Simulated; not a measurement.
# Quasiparticle gap of CsH (rocksalt (001) film, 2 layers), part 2 of 2

Wanted: the fundamental gap of CsH (rocksalt (001) film, 2 layers) with a many-body correction, and what it costs.

LDA, then G0W0 on it, plane waves, PAW. Known limits of the many-body steps: not at the basis limit; coarse mesh for a sheet; no spin-orbit coupling.

So far. Step 3 (The LDA band structure): The gap is direct, at (0.450, 0.000, 0.000).

### Step 4. The quasiparticle correction

Now the one-shot GW correction: screening in the RPA, then the self-energy of the levels asked for.

This step: G0W0 on LDA, plane waves, PAW.

Contents of input.yaml:

```yaml
crystal:
  lattice:
    - [4.5085128368, 0.0, 0.0]
    - [0.0, 4.5085128368, 0.0]
    - [0.0, 0.0, 29.3]
  atoms:
    - { symbol: Cs, position: [0.0, 0.0, 0.4478835981] }
    - { symbol: H, position: [0.5, 0.5, 0.4520968075] }
    - { symbol: Cs, position: [0.5, 0.5, 0.5521164019] }
    - { symbol: H, position: [0.0, 0.0, 0.5479031925] }
  periodic: [true, true, false]
kpoints:
  mp_grid: { grid: [4, 4, 1] }
hamiltonian:
  xc: lda
scf:
  occupations: { method: fixed }
  convergence: { dr2_threshold: 1.0e-10 }
gw:
  n_empty_bands: 408
  ecut_chi: 45.0
  qp_bands: [v2, c2]
  qp_kpoints: band_edges
  screening: { model: contour_deformation }
```

Started as:

```console
dft run input.yaml --threads 4 --pin off --max-ram 17510MiB --backend cpu --events-out ev --progress --plain --runs-dir out
```

Numbers of over 12 decimals in the logs are rounded to 6 here.

Output:

```text
[...]
Crystal: 4 atoms, lattice volume = 595.572 Å³
Basis set: ecut = 420 eV, 11681 PW (Γ)
Bands: 14, of which v1, the nominal top of the filled ones, is band 10 counted from 1 (9 counted from 0)
Symmetry: 16 space group operations
[...]
k-points: 6 of 16
[...]
SCF iter   1: F=—  HF=-11041.447172 eV  |F-HF|=—  |Δ(HF+E_count)|=         —  Δρ=3.43e-3  dr2=7.64e-2  ethr=1.77e-3  ⟨swp⟩=7.5  Hψ=554  notcnv=0  defer=10
[...]
SCF iter   9: F=-11041.422837 eV  HF=-11041.422837 eV  |F-HF|=1.82e-11  |Δ(HF+E_count)|=  6.73e-11  Δρ=2.82e-8  dr2=7.81e-12  ethr=1.00e-12  ⟨swp⟩=13.5  Hψ=630  notcnv=0
SCF 1 converged in 9 iterations: F = -11041.422837 eV  dr2 = 7.81e-12
[...]
G₀W₀ screening: q 1/6
[... further progress lines ...]
SCF converged after 9 iterations
Free energy (F): -11041.422837 eV
[...]
Internal energy: -11041.422837 eV  (E = F + TS)
E sigma→0 (E₀):  -11041.422837 eV
Fermi energy:    -3.399089 eV
[...]
--- Band table (eV; the first three rows and the last of 6) ---
  k-point 0: bands = [... 6 lower, -11.2864, -11.2864, -4.6877, -4.2786, -0.8594 (-0.8602°), -0.5468 (-0.5500°), -0.0495, 0.4871]
  k-point 1: bands = [... 6 lower, -11.4133, -11.2895, -4.1391, -3.8350, -0.7472 (-0.7473°), -0.2030 (-0.2047°), 0.1848, 0.4342]
  k-point 2: bands = [... 6 lower, -11.3295, -11.3295, -3.3991, -3.3991, -0.8030, -0.8030, 0.4415, 0.4415]
  k-point 5: bands = [... 6 lower, -11.6010, -11.6010, -4.1320, -4.1320, 0.1356, 0.1356, 1.4772, 1.4772]
  ° read free of the cell's end (the report's vacuum.weakly_bound_levels)
--- G₀W₀: contour deformation, 6 samples at zero and on the imaginary axis and 1 off it, 16 q-points, 408 empty bands' worth ---
  eigenvalues of the whole cell's RPA ε∞ on this k-mesh (on a slab, of 1 + 4πα/V) = 1.1510, 1.4663, 1.4663; static W/v taken at q = 0 is 0.778334
  bands read: the sum over 418 bands ends inside a degenerate multiplet in 1 slot, whose members it reads at an even weight; the widest, k=0: bands 418 to 419 (counted from 1) at 1/2 each
  gw.qp_kpoints: band_edges: 5 of 6 stored k-points solved, in 1 pass; an edge of the gap read off the rows below is read off those points alone
    valence top: of the k-points left out ik 5 came nearest to being solved in a further pass, in band 9 (counted from 1, as in the quasiparticle table): it holds the edge there only if its correction is more favourable than any solved in that band by at least 0.689 eV; those differ by 0.054 eV
    conduction bottom: of the k-points left out ik 5 came nearest to being solved in a further pass, in band 12 (counted from 1, as in the quasiparticle table): it holds the edge there only if its correction is more favourable than any solved in that band by at least 0.823 eV; those differ by 0.770 eV
  `?` marks the rows in doubt; gw_qp.tsv's column doubts and the gw_qp event give each row's grounds
    ik  band        ε_KS         Σx   Σc(E_QP)       V_xc       Z   E_QP_lin       E_QP  E_QP is
     0     9     -4.6877   -12.4479     2.0778    -9.0968  0.7264    -6.0731    -5.9609  root ?
     0    10     -4.2786   -12.8265     2.1498    -9.3562  0.7295    -5.6989    -5.5990  root
     0    11     -0.8594    -1.2679    -1.3386    -3.3219  0.8849    -0.1343    -0.1441  root
     0    12     -0.5468    -1.0742    -1.0629    -2.6805  0.8948     0.0021    -0.0034  root
     1     9     -4.1391   -12.8806     1.8905    -9.7000  0.7442    -5.5103    -5.4292  root
     1    10     -3.8350   -13.1596     1.9941    -9.8441  0.7431    -5.2355    -5.1563  root
     1    11     -0.7472    -2.0714    -1.8397    -4.8850  0.8615     0.2481     0.2266  root
     1    12     -0.2030    -1.2396    -1.2343    -3.1134  0.8843     0.4452     0.4365  root
     2     9     -3.3991   -13.6934     1.9078   -10.4682  0.7533    -4.7815    -4.7166  root
     2    10     -3.3991   -13.6934     1.9078   -10.4682  0.7533    -4.7815    -4.7166  root
     2    11     -0.8030    -3.2144    -2.5802    -7.0673  0.8346     0.5124     0.4697  root
     2    12     -0.8030    -3.2144    -2.5802    -7.0673  0.8346     0.5124     0.4697  root
     3     9     -3.9511   -13.1754     1.9610    -9.8990  0.7445    -5.3453    -5.2665  root
     3    10     -3.7501   -13.3666     2.0314   -10.0024  0.7433    -5.1611    -5.0828  root
     3    11     -0.3915    -1.8478    -1.8275    -4.6436  0.8632     0.5991     0.5767  root
     3    12      0.0617    -1.7951    -1.7106    -4.3912  0.8628     0.9681     0.9473  root
     4     9     -3.7886   -13.2478     2.0145    -9.9055  0.7429    -5.1953    -5.1164  root
     4    10     -3.7886   -13.2478     2.0145    -9.9055  0.7429    -5.1953    -5.1164  root
     4    11     -0.1384    -3.2918    -2.6741    -7.2793  0.8284     1.2297     1.1750  root
     4    12     -0.1384    -3.2918    -2.6741    -7.2793  0.8284     1.2297     1.1750  root
```

Wall time 82 s (4 threads of Arm Neoverse V2, shared host); peak memory 3.3 GiB.

This step gave:

```
bands summed                                 : 418
plane waves in the screening matrix          : 437
q-points in the mesh                         : 16
G0W0 gap on the mesh                         : 4.572 eV
k of the valence top                         : 0, -0.5, 0
k of the conduction bottom                   : 0, 0, 0
starting gap on the mesh                     : 2.540 eV
Z at the valence top                         : 0.7533
Z at the conduction bottom                   : 0.8849
least direct G0W0 gap on the computed points : 5.186 eV
```

The gap on the mesh goes from 2.54 eV to 4.57 eV, a correction of +2.03 eV. Between the two edge states, bare exchange in place of the xc potential would open the gap by 5.28 eV, and correlation takes back 3.25 eV.

Limits: finite bands, cutoff and mesh; coarse mesh for a sheet; no spin-orbit coupling. v1 is the top filled band, c1 the lowest empty one. The levels before and after the correction (eV, zero at the valence-band top of each column):

```csv
,conduction bottom,valence top
Kohn-Sham,2.54,0.00
G0W0,4.57,0.00
```

```csv
,level,occupation,energy (eV)
Kohn-Sham,Γ v2,2,-1.289
Kohn-Sham,Γ v1,2,-0.879
Kohn-Sham,Γ c1,0,2.540
Kohn-Sham,Γ c2,0,2.852
Kohn-Sham,(0 -0.5 0) v2-v1,2,0.000
Kohn-Sham,(0 -0.5 0) c1-c2,0,2.596
G0W0,Γ v2,2,-1.244
G0W0,Γ v1,2,-0.882
G0W0,Γ c1,0,4.572
G0W0,Γ c2,0,4.713
G0W0,(0 -0.5 0) v2-v1,2,0.000
G0W0,(0 -0.5 0) c1-c2,0,5.186
```

How the two edges are built up, in eV (the quasiparticle level is the starting level plus Σx plus Σc less Vxc):

```csv
run,edge,start,Σx,Σc,Vxc,Z,QP
G0W0,valence top,-3.40,-13.69,1.91,-10.47,0.75,-4.72
G0W0,conduction bottom,-0.86,-1.27,-1.34,-3.32,0.88,-0.14
```

The mesh misses an edge: the LDA gap is 2.54 eV on it and 2.53 eV over path and its own mesh together. Taking the shift of +2.03 eV as rigid gives 4.56 eV for the zone.

### Step 5. What spin-orbit coupling does to the gap

The many-body steps leave out spin-orbit coupling, so its effect is taken from a two-component run, with twice the bands.

This step: DFT, LDA with spin-orbit coupling, plane waves, PAW.

input.yaml, the sections that differ from step 4:

```yaml
kpoints:
  mp_grid: { grid: [4, 4, 1] }
  band_path:
    path:
      - [0.0, 0.0, 0.0]
      - [0.5, 0.0, 0.0]
      - [0.5, 0.5, 0.0]
      - [0.0, 0.5, 0.0]
      - [0.45, 0.0, 0.0]
    npoints: 1
scf:
  occupations: { method: fixed }
  n_extra_bands: 10
magnetization:
  noncollinear: true
  spin_orbit: true
output:
  eigenvalues: true
  forces: true
  stress: true
# crystal, hamiltonian: as in step 4
# gw: removed
```

Output:

```text
[...]
non-collinear run that drives no moment, with spin-orbit: no starting moment large enough to seed its density (crystal.atoms[].spin), no starting occupations that ask for one, no magnetisation constraint and no magnetic field, so the semilocal B_xc is pinned to zero
Crystal: 4 atoms, lattice volume = 595.572 Å³
Basis set: ecut = 420 eV, 11681 PW (Γ)
Bands: 30, of which v1, the nominal top of the filled ones, is band 20 counted from 1 (19 counted from 0)
Symmetry: 16 space group operations + 16 with time reversal
[...]
k-points: 6 of 16
Projection manifold: j_resolved (fully-relativistic pseudo-atomic orbitals)
[...]
SCF iter   1: F=—  HF=-11051.602930 eV  |F-HF|=—  |Δ(HF+E_count)|=         —  Δρ=1.98e-2  dr2=5.07e0  dr2_m=0.00e0 (ungated)  ethr=3.10e-3  |M|=0.00e0 ∫|m|=0.00e0 μB  |m|>n=0.0e0 m-floor=0.0e0 τ_xc=0.0e0  β_m=0.30  ⟨swp⟩=9.2  Hψ=503  notcnv=0  defer=36
[...]
spin=Noncollinear: Resta preconditioning applied to the charge; magnetization (m_x, m_y, m_z) channels mix plain (no charge-response kernel on spin).
SCF iter   2: F=—  HF=-11050.121838 eV  |F-HF|=—  |Δ(HF+E_count)|=    1.48e0  Δρ=9.43e-3  dr2=1.38e0  dr2_m=0.00e0 (ungated)  ethr=3.10e-3  |M|=0.00e0 ∫|m|=0.00e0 μB  |m|>n=0.0e0 m-floor=0.0e0 τ_xc=0.0e0  β_m=0.46  ⟨swp⟩=4.5  Hψ=209  notcnv=0  defer=32
[...]
SCF iter   8: F=-11049.627605 eV  HF=-11049.627605 eV  |F-HF|=3.20e-10  |Δ(HF+E_count)|=   1.24e-8  Δρ=5.22e-7  dr2=2.76e-9  dr2_m=0.00e0 (ungated)  ethr=5.00e-10  |M|=0.00e0 ∫|m|=0.00e0 μB  |m|>n=0.0e0 m-floor=0.0e0 τ_xc=0.0e0  ⟨swp⟩=28.5  Hψ=1033  notcnv=0
SCF 1 converged in 8 iterations: F = -11049.627605 eV  dr2 = 2.76e-9
[...]
SCF converged after 8 iterations
Magnetization: |M| = 0.0000 μB,  M = (+0.0000, +0.0000, +0.0000) μB
Absolute magnetization: 0.0000 μB (∫|m|)
  site 0: m = (+0.0000, +0.0000, +0.0000) μB, |m| = 0.0000 μB  (R = 1.21 Å)
  site 1: m = (+0.0000, +0.0000, +0.0000) μB, |m| = 0.0000 μB  (R = 1.21 Å)
  site 2: m = (+0.0000, +0.0000, +0.0000) μB, |m| = 0.0000 μB  (R = 1.21 Å)
  site 3: m = (+0.0000, +0.0000, +0.0000) μB, |m| = 0.0000 μB  (R = 1.21 Å)
Free energy (F): -11049.627605 eV
[...]
Internal energy: -11049.627605 eV  (E = F + TS)
E sigma→0 (E₀):  -11049.627605 eV
Fermi energy:    -3.400635 eV
[...]
--- Forces (eV/Å), atoms counted from 1 ---
  atom   1  Cs     0.00000000     0.00000000     0.00353991
  atom   2  H      0.00000000     0.00000000     0.00670180
  atom   3  Cs     0.00000000     0.00000000    -0.00353991
  atom   4  H      0.00000000     0.00000000    -0.00670180
  max |Σ_I F_I| component: 8.67e-19 eV/Å
--- 2D stress c σ (N/m, compression-positive) ---
       -1.124842       0.000000       0.000000
        0.000000      -1.124842       0.000000
        0.000000       0.000000       0.000000
  P = ½ c Tr σ = -1.1248 N/m
--- Band table (eV; the first three rows and the last of 6) ---
  k-point 0: bands = [... 16 lower, -4.6889, -4.6889, -4.2806, -4.2806, -0.8621 (-0.8628°), -0.8621 (-0.8628°), -0.5502 (-0.5533°), -0.5502 (-0.5533°), ... 6 higher]
  k-point 1: bands = [... 16 lower, -4.1394, -4.1394, -3.8370, -3.8370, -0.7496 (-0.7497°), -0.7496 (-0.7497°), -0.2086 (-0.2103°), -0.2086 (-0.2103°), ... 6 higher]
  k-point 2: bands = [... 16 lower, -3.4006, -3.4006, -3.4006, -3.4006, -0.8043, -0.8043, -0.8043, -0.8043, ... 6 higher]
  k-point 5: bands = [... 16 lower, -4.1351, -4.1351, -4.1351, -4.1351, 0.1325, 0.1325, 0.1325, 0.1325, ... 6 higher]
  ° read free of the cell's end (the report's vacuum.weakly_bound_levels)
```

Elapsed: 14 s, on 4 threads; peak memory 1.6 GiB.

This step gave:

```
gap                             : 2.531 eV
valence top at                  : k = (0.450, 0.000, 0.000)
conduction bottom at            : k = (0.450, 0.000, 0.000)
least direct gap                : 2.531 eV
cell height                     : 29.30 Å
thickness between outer atoms   : 3.054 Å
ionisation potential (top face) : 3.394 eV
electron affinity (top face)    : 0.8634 eV
```

The gap is that of LDA.

With spin-orbit coupling the LDA gap goes from 2.530 eV to 2.531 eV, a change of +0.0004 eV, read at the same corners and edge points and on the mesh. Added to the G0W0 gap, 4.563 eV (4.572 eV on the mesh, less 0.010 eV for edges off it), it gives 4.563 eV.

### Step 6. What came out

- LDA gap: 2.53 eV, direct
- G0W0 gap on the mesh: 4.57 eV, from k = (0.000, -0.500, 0.000) to k = Γ
- G0W0 gap over the zone (rigid shift): 4.56 eV
- with the spin-orbit change: 4.56 eV
- GW settings: 4×4×1 mesh, 408 empty bands, screening to 45 eV
- known limits: not at the basis limit; coarse mesh for a sheet

In words: The correction moves the gap on the mesh from 2.54 eV to 4.57 eV (+2.03 eV): the valence edge shifts by −1.32 eV and the conduction edge by +0.72 eV on the run's own scale; in a sheet such absolute shifts are far from their band limit. Z is 0.75 and 0.88 at the edges, as usual for well-defined quasiparticles. The GW step took 82 s, about 18 times the 4.6 s of the LDA step. The run is at finite bands, cutoff and mesh; with a second rung (179 bands and 25 eV gave 4.44 eV, 418 bands and 45 eV 4.57 eV), a line in one over the bands estimates the limit at 4.67 eV on this mesh. In a film the band edges may be surface states, so its gap need not approach the bulk's. At these cutoffs the gaps of films stand short of the band limit, often by tenths of an eV, while the trend with thickness is less touched. The mesh in the plane is coarse for a sheet; gap and any exciton binding can still move on denser ones.

[Paths, hosts, dates, memory and timing lines, banners, echoed tables and standing remarks are left out of the program output.]

[Logs are printed without paths, hosts, clocks, repeated set-up lines and the standing remarks that a program may print on its own settings, such as how far it seeks lower states.]

[Runs of the session that timed out or met a known fault of the program may be left out.]

[Cells called generated may have been cut or substituted from an entry of the Crystallography Open Database or the Materials Project.]

[Hosts, paths, dates, database ids (printed as entryN), source tags and the programs' standing remarks are cut or masked in the printed files.]
